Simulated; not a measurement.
# I(V) of Pd(100) + 4 layers Au(100) / 4.0 Å vacuum / Pd(100)

How does Pd(100) + 4 layers Au(100) / 4.0 Å vacuum / Pd(100) conduct as the bias rises, and where does the voltage fall?

Program: an electronic-structure code. Level of theory: plane-wave DFT, PBE, PAW files; density and current solved under bias between two reservoirs (Landauer), atoms on ideal sites; PAW set soft_1, in the first sound run; inputs show where later runs differ. Results are calculated unless marked as measured.

## 1. Starting point

The cell holds 30 atoms: 26 Pd and 4 Au. Cell: a = 2.751 Å, b = 2.751 Å, c = 73.495 Å, α = 90.0°, β = 90.0°, γ = 90.0°. It derives from Pd and Au. Regions: left lead, 17 atoms (13 Pd and 4 Au); right lead, 13 atoms (13 Pd). Vacuum lies along c.

## 2. The bias sweep

The density is solved on a 7×7 mesh with one point along the slab's normal, since vacuum closes the cell; the transmission takes a finer 16×16 mesh, because tunnelling weighs small parts of the zone. The current is taken at 300 K, and the energy step of 0.036 eV resolves that Fermi function; the density is filled with the wider smearing of 0.1 eV, which the coarser mesh needs. The outer part of each lead acts as a reservoir. Both signs of the bias are run because the two electrodes differ.

input.yaml reads:

```yaml
crystal:
  lattice:
    - [2.7505039575, 0.0, 0.0]
    - [0.0, 2.7505039575, 0.0]
    - [0.0, 0.0, 73.4952684188]
  atoms:
    - { symbol: Pd, position: [0.0, 0.0, 0.0952442266] }
    - { symbol: Pd, position: [0.5, 0.5, 0.1217071547] }
    - { symbol: Pd, position: [0.0, 0.0, 0.1481700827] }
    - { symbol: Pd, position: [0.5, 0.5, 0.1746330108] }
    - { symbol: Pd, position: [0.0, 0.0, 0.2010959388] }
    - { symbol: Pd, position: [0.5, 0.5, 0.2275588668] }
    - { symbol: Pd, position: [0.0, 0.0, 0.2540217949] }
    - { symbol: Pd, position: [0.5, 0.5, 0.2804847229] }
    - { symbol: Pd, position: [0.0, 0.0, 0.306947651] }
    - { symbol: Pd, position: [0.5, 0.5, 0.333410579] }
    - { symbol: Pd, position: [0.0, 0.0, 0.3598735071] }
    - { symbol: Pd, position: [0.5, 0.5, 0.3863364351] }
    - { symbol: Pd, position: [0.0, 0.0, 0.4127993632] }
    - { symbol: Au, position: [0.5, 0.5, 0.4412800468] }
    - { symbol: Au, position: [0.0, 0.0, 0.471778486] }
    - { symbol: Au, position: [0.5, 0.5, 0.5022769253] }
    - { symbol: Au, position: [0.0, 0.0, 0.5327753645] }
    - { symbol: Pd, position: [0.0, 0.0, 0.5872006368] }
    - { symbol: Pd, position: [0.5, 0.5, 0.6136635649] }
    - { symbol: Pd, position: [0.0, 0.0, 0.6401264929] }
    - { symbol: Pd, position: [0.5, 0.5, 0.666589421] }
    - { symbol: Pd, position: [0.0, 0.0, 0.693052349] }
    - { symbol: Pd, position: [0.5, 0.5, 0.7195152771] }
    - { symbol: Pd, position: [0.0, 0.0, 0.7459782051] }
    - { symbol: Pd, position: [0.5, 0.5, 0.7724411332] }
    - { symbol: Pd, position: [0.0, 0.0, 0.7989040612] }
    - { symbol: Pd, position: [0.5, 0.5, 0.8253669892] }
    - { symbol: Pd, position: [0.0, 0.0, 0.8518299173] }
    - { symbol: Pd, position: [0.5, 0.5, 0.8782928453] }
    - { symbol: Pd, position: [0.0, 0.0, 0.9047557734] }
kpoints:
  mp_grid: { grid: [7, 7, 1] }
hamiltonian:
  xc: pbe
  pseudopotentials: { kind: paw, paw: { folder: soft_1 } }
scf:
  occupations: { method: fermi_dirac, width: 0.1 }
  max_iter: 80
output:
  current_voltage:
    leads: [[5, 7], [22, 24]]
    bias: [0.5, -0.5, 1.0, -1.0]
    kmesh: [16, 16]
    de: 0.036
    electrode_ends: [16, 17]
  write_potential: true
  write_density: true
  volumetric_format: npy
  elf: true
```

Command:

```
$ dft run input.yaml --threads 4 --pin off --max-ram 15360MiB --backend cpu --events-out ev --progress --plain --runs-dir out
```

Numbers of over 12 decimals in the logs are rounded to 6 here.

Log:

```text
Engine: dft, aarch64-unknown-linux-gnu
Pseudopotentials: kind: paw
Pseudopotential: Pd, paw, valence charge 18, recommended cutoff 420 eV (normal), soft_1/Pd.paw
Pseudopotential: Au, paw, valence charge 19, recommended cutoff 420 eV (normal), soft_1/Au.paw
Functional definition: PBE
  parameter kappa = 0.804
  parameter beta = 0.066725
  exchange = pbe_x(kappa = kappa, mu = beta*pi^2/3)
  correlation = pbe_c(beta = beta)
Crystal: 30 atoms, lattice volume = 556.012 Å³
Basis set: ecut = 420 eV, 11105 PW (Γ)
Bands: 327, of which v1, the nominal top of the filled ones, is band 272 counted from 1 (271 counted from 0)
Symmetry: 8 space group operations
Space group: P4mm (ITA 99), of the structure as read, at distance tolerance 8.2e-5 Å
k-points: 10 of 49
Non-local potential: Pd, projectors of the file, l = 0: 2, l = 1: 2, l = 2: 2, l = 3: 1
Non-local potential: Au, projectors of the file, l = 0: 3, l = 1: 2, l = 2: 2, l = 3: 1
PAW form: soft (Blöchl's): semilocal exchange-correlation on the pseudo side does not see the compensation charge
PAW one-centre angular grid: Pd, 590 points (default); XC on 64 Gauss nodes
PAW one-centre angular grid: Au, 590 points (default); XC on 64 Gauss nodes
Initial density: superposition of atomic densities (neutral atoms: chi_scale 0, normalization atom)
Initial wavefunctions: pseudopotential atomic-orbital guess
Functional: x = pbe(κ = 0.804, μ = 0.219515), c = pbe(β = 0.066725)
SCF iter   1: F=—  HF=-233925.329304 eV  |F-HF|=—  |Δ(HF+E_count)|=         —  Δρ=1.38e-1  dr2=4.30e2  ethr=3.10e-3  ⟨swp⟩=5.3  Hψ=11265  notcnv=0  defer=182
preconditioner: auto → LDOS  [metal: Δε(μ)=0.010 eV  Ē_g=8.068 eV  σ=0.100 eV  W_gap=0.03  n_scr=202 (ndim 8)  ℏωp=27.5 eV  f_vac=0.177  D(μ)=53.22/eV (n_scr^D=664)  β→1.0]
SCF iter   2: F=—  HF=-233941.276010 eV  |F-HF|=—  |Δ(HF+E_count)|=    1.59e1  Δρ=1.74e-1  dr2=1.73e2  ethr=3.10e-3  ⟨swp⟩=3.1  Hψ=8308  notcnv=0  defer=278
SCF iter   3: F=—  HF=-233899.367231 eV  |F-HF|=—  |Δ(HF+E_count)|=    4.19e1  Δρ=2.45e-2  dr2=1.22e1  ethr=3.10e-3  ⟨swp⟩=2.2  Hψ=6679  notcnv=0  defer=344
SCF iter   4: F=—  HF=-233898.686264 eV  |F-HF|=—  |Δ(HF+E_count)|=   6.81e-1  Δρ=6.01e-3  dr2=2.27e0  ethr=2.24e-3  ⟨swp⟩=2.3  Hψ=4182  notcnv=0  defer=315
SCF iter   5: F=—  HF=-233898.598885 eV  |F-HF|=—  |Δ(HF+E_count)|=   8.74e-2  Δρ=2.03e-3  dr2=3.84e-1  ethr=4.17e-4  ⟨swp⟩=1.9  Hψ=4165  notcnv=0  defer=315
SCF iter   6: F=—  HF=-233898.597076 eV  |F-HF|=—  |Δ(HF+E_count)|=   1.81e-3  Δρ=9.64e-4  dr2=6.08e-2  ethr=7.05e-5  ⟨swp⟩=1.9  Hψ=3572  notcnv=0  defer=315
SCF iter   7: F=—  HF=-233898.595037 eV  |F-HF|=—  |Δ(HF+E_count)|=   2.04e-3  Δρ=4.99e-4  dr2=1.70e-2  ethr=1.12e-5  ⟨swp⟩=1.9  Hψ=4117  notcnv=0  defer=315
SCF iter   8: F=—  HF=-233898.594779 eV  |F-HF|=—  |Δ(HF+E_count)|=   2.58e-4  Δρ=2.27e-4  dr2=1.73e-3  ethr=3.13e-6  ⟨swp⟩=1.7  Hψ=2988  notcnv=0  defer=315
SCF iter   9: F=—  HF=-233898.594781 eV  |F-HF|=—  |Δ(HF+E_count)|=   1.28e-6  Δρ=8.81e-5  dr2=2.07e-4  ethr=3.18e-7  ⟨swp⟩=2.1  Hψ=4258  notcnv=0  defer=315
SCF iter  10: F=—  HF=-233898.594781 eV  |F-HF|=—  |Δ(HF+E_count)|=   7.12e-8  Δρ=3.37e-5  dr2=6.01e-5  ethr=3.80e-8  ⟨swp⟩=1.9  Hψ=3397  notcnv=0  defer=315
SCF iter  11: F=—  HF=-233898.593714 eV  |F-HF|=—  |Δ(HF+E_count)|=   1.07e-3  Δρ=1.49e-5  dr2=3.26e-6  ethr=1.11e-8  ⟨swp⟩=1.3  Hψ=3531  notcnv=0  defer=315
SCF iter  12: F=—  HF=-233898.593714 eV  |F-HF|=—  |Δ(HF+E_count)|=   6.07e-8  Δρ=6.80e-6  dr2=1.50e-6  ethr=6.00e-10  ⟨swp⟩=1.9  Hψ=4064  notcnv=0  defer=315
SCF iter  13: F=—  HF=-233898.593714 eV  |F-HF|=—  |Δ(HF+E_count)|=   1.50e-8  Δρ=4.23e-6  dr2=4.85e-7  ethr=2.75e-10  ⟨swp⟩=1.1  Hψ=2958  notcnv=0  defer=315
SCF iter  14: F=-233898.593714 eV  HF=-233898.593714 eV  |F-HF|=4.00e-8  |Δ(HF+E_count)|=   1.04e-8  Δρ=1.40e-6  dr2=4.22e-8  ethr=1.84e-11  ⟨swp⟩=12.1  Hψ=14082  notcnv=0
SCF 1 converged in 14 iterations: F = -233898.593714 eV  dr2 = 4.22e-8
  greatest PAW one-centre occupation: 1.000 electrons in one spin orbital (limit 2), on the Au atom at site 13 (counted from 0), in its partial waves of l = 0
bias +0 V, iteration  1: dr2 4.13e-1 eV, mean Fermi level 15.1113 eV
bias +0 V, iteration  2: dr2 1.57e-2 eV, mean Fermi level 15.1057 eV
bias +0 V, iteration  3: dr2 6.87e-3 eV, mean Fermi level 15.1136 eV
bias +0 V, iteration  4: dr2 9.31e-4 eV, mean Fermi level 15.1101 eV
bias +0 V, iteration  5: dr2 1.62e-4 eV, mean Fermi level 15.1113 eV
bias +0 V, iteration  6: dr2 2.47e-5 eV, mean Fermi level 15.1113 eV
bias +0 V, iteration  7: dr2 4.26e-6 eV, mean Fermi level 15.1112 eV
bias +0 V, iteration  8: dr2 7.44e-7 eV, mean Fermi level 15.1111 eV
bias +0 V, iteration  9: dr2 1.41e-7 eV, mean Fermi level 15.1111 eV
bias +0 V, iteration 10: dr2 2.73e-8 eV, mean Fermi level 15.1111 eV
bias +0.5 V, iteration  1: dr2 3.08e3 eV, mean Fermi level 15.1776 eV
bias +0.5 V, iteration  2: dr2 8.69e2 eV, mean Fermi level 15.0952 eV
bias +0.5 V, iteration  3: dr2 1.08e1 eV, mean Fermi level 15.0946 eV
bias +0.5 V, iteration  4: dr2 2.44e0 eV, mean Fermi level 15.0859 eV
bias +0.5 V, iteration  5: dr2 1.90e-1 eV, mean Fermi level 15.0850 eV
bias +0.5 V, iteration  6: dr2 1.03e-1 eV, mean Fermi level 15.0851 eV
bias +0.5 V, iteration  7: dr2 1.65e-3 eV, mean Fermi level 15.0853 eV
bias +0.5 V, iteration  8: dr2 5.92e-3 eV, mean Fermi level 15.0853 eV
bias +0.5 V, iteration  9: dr2 1.23e-1 eV, mean Fermi level 15.0862 eV
bias +0.5 V, iteration 10: dr2 1.19e-4 eV, mean Fermi level 15.0856 eV
bias +0.5 V, iteration 11: dr2 2.08e-5 eV, mean Fermi level 15.0855 eV
bias +0.5 V, iteration 12: dr2 4.01e-6 eV, mean Fermi level 15.0855 eV
bias +0.5 V, iteration 13: dr2 1.23e-6 eV, mean Fermi level 15.0855 eV
bias +0.5 V, iteration 14: dr2 2.11e-7 eV, mean Fermi level 15.0855 eV
bias +0.5 V, iteration 15: dr2 9.02e-8 eV, mean Fermi level 15.0855 eV
bias -0.5 V, iteration  1: dr2 5.26e-1 eV, mean Fermi level 15.1377 eV
bias -0.5 V, iteration  2: dr2 4.50e-2 eV, mean Fermi level 15.1369 eV
bias -0.5 V, iteration  3: dr2 2.39e-2 eV, mean Fermi level 15.1343 eV
bias -0.5 V, iteration  4: dr2 2.26e-3 eV, mean Fermi level 15.1346 eV
bias -0.5 V, iteration  5: dr2 6.99e-4 eV, mean Fermi level 15.1345 eV
bias -0.5 V, iteration  6: dr2 2.91e-5 eV, mean Fermi level 15.1348 eV
bias -0.5 V, iteration  7: dr2 9.60e-6 eV, mean Fermi level 15.1347 eV
bias -0.5 V, iteration  8: dr2 9.06e-6 eV, mean Fermi level 15.1347 eV
bias -0.5 V, iteration  9: dr2 2.26e-6 eV, mean Fermi level 15.1347 eV
bias -0.5 V, iteration 10: dr2 4.08e-7 eV, mean Fermi level 15.1347 eV
bias -0.5 V, iteration 11: dr2 8.91e-8 eV, mean Fermi level 15.1347 eV
bias +1 V, iteration  1: dr2 2.20e0 eV, mean Fermi level 15.0700 eV
bias +1 V, iteration  2: dr2 3.32e1 eV, mean Fermi level 15.0536 eV
bias +1 V, iteration  3: dr2 1.23e0 eV, mean Fermi level 15.0624 eV
bias +1 V, iteration  4: dr2 7.53e-2 eV, mean Fermi level 15.0619 eV
[...]
bias -1 V, iteration 13: dr2 1.26e-4 eV, mean Fermi level 15.1606 eV
bias -1 V, iteration 14: dr2 3.15e-5 eV, mean Fermi level 15.1606 eV
bias -1 V, iteration 15: dr2 9.33e-6 eV, mean Fermi level 15.1606 eV
bias -1 V, iteration 16: dr2 9.22e-6 eV, mean Fermi level 15.1606 eV
bias -1 V, iteration 17: dr2 9.25e-6 eV, mean Fermi level 15.1606 eV
bias -1 V, iteration 18: dr2 5.75e-6 eV, mean Fermi level 15.1606 eV
bias -1 V, iteration 19: dr2 1.04e-6 eV, mean Fermi level 15.1606 eV
bias -1 V, iteration 20: dr2 7.27e-7 eV, mean Fermi level 15.1606 eV
bias -1 V, iteration 21: dr2 2.80e-7 eV, mean Fermi level 15.1606 eV
bias -1 V, iteration 22: dr2 4.75e-7 eV, mean Fermi level 15.1606 eV
bias -1 V, iteration 23: dr2 1.13e-7 eV, mean Fermi level 15.1606 eV
bias -1 V, iteration 24: dr2 9.96e-8 eV, mean Fermi level 15.1606 eV
transmission: 234 of 2340 steps passed
transmission: 468 of 2340 steps passed
[...]
transmission: 2385 of 2385 steps passed
WARN: The output density's exchange-correlation potential varies sharply where the density is thin. Do not read a vacuum level from v_tot or v_xc, or from such a field of the output density. On a cell that repeats whose density bears no net charge and no dipole along the vacuum's axis use v_es (v_loc + v_h of the components); under efield.dipole_correction with no amplitude use v_es + v_field, which holds any externa [...]
SCF converged after 14 iterations
Free energy (F): -233898.593714 eV
Harris-Foulkes:  -233898.593714 eV  (|F-HF|=4.00e-8)
Internal energy: -233896.899408 eV  (E = F + TS)
E sigma→0 (E₀):  -233897.746561 eV
Entropy (-TS):   -1.694306 eV (-56.477 meV/atom)
Fermi energy:    15.106236 eV
--- Per-component energies (eV) ---
  E_band       = -6964.961050
  E_kinetic    = 13984.597841
  E_local      = -1027455.827983  (includes V_loc(G=0)·N_el)
  E_nonlocal   = 10031.996304
  E_hartree    = 507378.063981
  E_xc         = -4463.845123
  E_vxc        = -5602.024242  (∫ρ·V_xc dr)
  E_paw        = -138010.657518  (= ΣΔE_a)
  E_vpaw       = -12679.964975  (= ΣTr[D̂ρ^β])
  E_aug_tail   = 0.012681  (compensation charges beyond the density's cutoff)
  E_ewald      = 404638.760410
  E_smearing   = -1.694306  (= −TS)
  E_closure    = 0.000000  (closes the sum)
  Σ components = -233898.593714   (vs F -233898.593714, Δ=0.00e0)
--- Band table (eV; the first three rows and the last of 10) ---
  k-point 0: bands = [... 268 lower, 14.7392, 14.7392, 14.7636, 14.8233, 14.8418, 14.8808, 14.9341, 14.9696, ... 51 higher]
  k-point 1: bands = [... 268 lower, 14.5393, 14.5446, 14.5589, 14.6475, 14.7029, 14.7400, 14.7780, 14.8456, ... 51 higher]
  k-point 2: bands = [... 268 lower, 14.6563, 14.6946, 14.8123, 14.8401, 14.8617, 14.8721, 14.8913, 14.9470, ... 51 higher]
  k-point 9: bands = [... 268 lower, 15.4549, 15.4570, 16.4302, 17.4871, 17.5485, 17.7951, 18.1022, 18.2888, ... 51 higher]
--- Current–voltage curve ---
  leads      : [5, 7] from 7.00 to 30.34 and [22, 24] from 43.16 to 66.50 Å, reservoirs outside 21.85 and 51.64
  electrodes : end at 39.16 and 43.16 Å
  density    : 362 bands, filled at a thermal energy of 1.000e-1 eV; current at 300 K
  bias (V)   current (A)   every other point   every other energy   edges, levels   drop (V)   electrons moved   misfit (meV)   iterations
        +0      0.0000e0            0.0000e0             0.0000e0        0.0000e0     +0.000            0.00e0           45.0   10
      +0.5     7.9325e-6           7.7414e-6            7.9317e-6       3.0711e-8     +0.475           9.46e-3           49.1   15
      -0.5    -9.1844e-6          -9.1449e-6           -9.1689e-6       1.0155e-7     -0.468          -8.25e-3           48.7   11
        +1     1.5614e-5           1.5069e-5            1.5627e-5       3.9230e-8     +0.946           1.90e-2           57.4   19
        -1    -1.9722e-5          -1.9890e-5           -1.9734e-5       7.1789e-8     -0.929          -1.52e-2           61.7   24
  At 0 V the conductance is 1.6487e-5 S, 2.1794e14 S/m².
```

It took 53 min on 4 threads of Arm Neoverse V1, shared host; peak memory 5.1 GiB; 2.1 h of CPU time.

Numbers from this step:

```
free energy                               : -233898.5937 eV
energy at zero smearing                   : -233897.7466 eV
Fermi energy                              : 15.11 eV
conductance at 0 V                        : 2.18e14 S/m²
conductance at 0 V per cell               : 0.2128 G₀
current at 0.5 V                          : 7.93e-6 A
voltage drop at 0.5 V                     : 0.4748 V
current at -0.5 V                         : -9.18e-6 A
voltage drop at -0.5 V                    : -0.4677 V
current at 1 V                            : 1.56e-5 A
voltage drop at 1 V                       : 0.9464 V
current at -1 V                           : -1.97e-5 A
voltage drop at -1 V                      : -0.9291 V
cell area                                 : 7.565 Å²
I/V at the lowest positive bias, per cell : 0.2048 G₀
```

Cell area 7.565 Å². Current through one cell, I against bias:

```tsv
bias (V)	current through one cell, I (μA)
-1.000	-19.7
-0.500	-9.18
0.000	0
0.500	7.93
1.000	15.6
```

Curves for up to five of the biases; the window between the two Fermi levels is ±V/2. Table of transmission per spin, zone mean by energy, zero at the mean Fermi level; read off at these points:

```tsv
energy (eV)	0 V	0.5 V	-0.5 V	1 V	-1 V
-0.792	-	-	-	0.203	0.160
-0.720	-	-	-	0.187	0.188
-0.648	-	-	-	0.184	0.209
-0.612	-	-	-	0.186	0.228
-0.540	-	0.257	0.265	0.174	0.245
-0.468	-	0.226	0.230	0.163	0.239
-0.396	-	0.182	0.232	0.171	0.247
-0.360	-	0.214	0.286	0.176	0.246
-0.288	0.242	0.212	0.272	0.194	0.249
-0.216	0.226	0.202	0.242	0.186	0.275
-0.180	0.251	0.195	0.243	0.198	0.268
-0.144	0.233	0.201	0.261	0.188	0.284
-0.108	0.223	0.199	0.247	0.198	0.279
-0.036	0.218	0.203	0.247	0.207	0.281
0.000	0.210	0.207	0.239	0.207	0.277
0.036	0.213	0.205	0.240	0.213	0.262
0.108	0.213	0.211	0.241	0.209	0.271
0.144	0.213	0.214	0.217	0.210	0.266
0.180	0.218	0.212	0.220	0.201	0.257
0.216	0.217	0.210	0.211	0.218	0.249
0.288	0.219	0.210	0.222	0.216	0.236
0.360	-	0.219	0.225	0.23	0.231
0.396	-	0.205	0.233	0.215	0.228
0.468	-	0.229	0.232	0.215	0.234
0.540	-	0.234	0.230	0.217	0.235
0.612	-	-	-	0.227	0.234
0.648	-	-	-	0.230	0.240
0.720	-	-	-	0.237	0.233
0.792	-	-	-	0.250	0.247
```

The open channels of the leads at 0 V, zone mean by energy, zero at the Fermi level:

```tsv
energy (eV)	channels left	channels right
-0.288	2.38	2.36
-0.252	2.34	2.36
-0.216	2.25	2.25
-0.180	2.31	2.30
-0.144	2.23	2.30
-0.108	2.05	2.06
-0.072	1.93	1.91
-0.036	1.60	1.60
0.000	1.38	1.38
0.036	1.22	1.22
0.072	1.02	1.04
0.108	1.00	1.00
0.144	0.973	0.973
0.180	1.02	1.02
0.216	0.863	0.863
0.252	0.707	0.785
0.288	0.676	0.676
```

Table of Hartree potential energy less that at 0 V, planar mean by z:

```tsv
z (Å)	0.5 V (eV)	-0.5 V (eV)	1 V (eV)	-1 V (eV)
5	0.197	-0.197	0.396	-0.392
10	0.223	-0.224	0.447	-0.446
15	0.219	-0.220	0.440	-0.438
20	0.208	-0.211	0.416	-0.421
25	0.213	-0.213	0.424	-0.424
30	0.210	-0.204	0.410	-0.407
35	0.198	-0.179	0.395	-0.356
40	0.162	-0.139	0.329	-0.272
45	-0.264	0.250	-0.528	0.476
50	-0.260	0.250	-0.519	0.493
55	-0.268	0.260	-0.535	0.523
60	-0.269	0.266	-0.537	0.536
65	-0.276	0.273	-0.549	0.548
70	-0.183	0.184	-0.366	0.369
```

Valence density in the ca plane at fractional y = 0.000, with atoms of Pd and Au within 0.2 Å of it. It is the smooth field of the valence electrons, not physical close to the nuclei.

Values in e/Å³, 5 rows by 16 columns, each cell a mean:
```
 1  8  2  0  0  4  6  0  0  4  7  0  0  5  5  0
 0  1  0  0  0  1  1  0  0  1  1  0  0  1  1  0
 0  0  0  0  0  0  0  0  0  0  0  0  0  0  0  0
 0  3  1  0  0  2  2  0  0  1  2  0  0  2  2  0
 1 10  3  0  0  5  8  0  0  6  9  0  0  7  7  0
```
Columns run along c (16.0 Å, from fractional 0.45 to 0.67 of the cell), rows up along a (2.8 Å). Atoms in or near the plane, at fractional coordinates: Au at (0.47, 0.00), Au at (0.53, 0.00), Pd at (0.59, 0.00), Pd at (0.64, 0.00).

Electrostatic potential energy in the ca plane at fractional y = 0.000, with atoms of Pd and Au within 0.2 Å of it. With pseudopotentials it is smooth inside the atoms' cores, unlike the true potential.

Ten even steps from '0' (-42 eV) to '9' (18 eV), each cell a mean:
```
79999961003899998400048999998411148999999521
89999984236999999732379999999632379999999742
99999998778999999977799999999876799999999976
99999999999999999999999999999999999999999999
99999999889999999988899999999988899999999988
99999986457999999854589999999754589999999854
79999962014899999510159999998421258999999621
69999950002799998300048999997311148999998511
```
Columns run along c (16.0 Å, from fractional 0.32 to 0.54 of the cell; values clipped at the 3rd and 97th percentile), rows up along a (2.8 Å). Atoms in or near the plane, at fractional coordinates: Pd at (0.36, 0.00), Pd at (0.41, 0.00), Au at (0.47, 0.00), Au at (0.53, 0.00).

ELF in the ca plane at fractional y = 0.000, with atoms of Pd and Au within 0.2 Å of it. It is the smooth field of the valence electrons, not physical close to the nuclei.

Ten even steps from '0' (0.04) to '9' (0.80), each cell a mean:
```
13578753111112568764210024433531111244244211
12456542111112355553200013444422111234443211
12234322122211234432100012333222222223332222
22222221222221122222100011222222222222222222
22223222222221223322100011222222222222222222
12345432112112345543200012444322112224442221
13567642111112467654210014534431111244344211
13579753111113569864210024422431111253235311
```
Columns run along c (16.0 Å, from fractional 0.45 to 0.67 of the cell), rows up along a (2.8 Å). Atoms in or near the plane, at fractional coordinates: Au at (0.47, 0.00), Au at (0.53, 0.00), Pd at (0.59, 0.00), Pd at (0.64, 0.00).

The biased cycles converged, and the potential of a lead differs from one period to the next by at most 62 meV, more than the few hundredths of an eV wanted.

By hand: at 1 V the transmission averages 0.202 per spin between −V/2 and V/2, so I ≈ G0 T V = 7.748×10⁻⁵ S × 0.202 × 1 V = 1.6e-5 A, against 1.6e-5 A from the program's sum.

## 3. Differences of the sweep

This step: plane-wave DFT, PBE, PAW files; density and current solved under bias between two reservoirs (Landauer), differences of the sweep; PAW set soft_1.

Table of dI/dV by differences by bias:

```tsv
bias (V)	dI/dV by differences (G0 a cell)
-0.750	0.272
-0.250	0.237
0.250	0.205
0.750	0.198
```

Rectification, by row:

```tsv
|V| (V)	I(+V) / |I(-V)|
0.5	0.8637
1	0.7917
```

(Part 1 of 2 ends here.)

[Logs are printed without paths, hosts, clocks, repeated set-up lines and the standing remarks that a program may print on its own settings, such as how far it seeks lower states.]

[Hosts, paths, dates, database ids (printed as entryN), source tags and the programs' standing remarks are cut or masked in the printed files.]
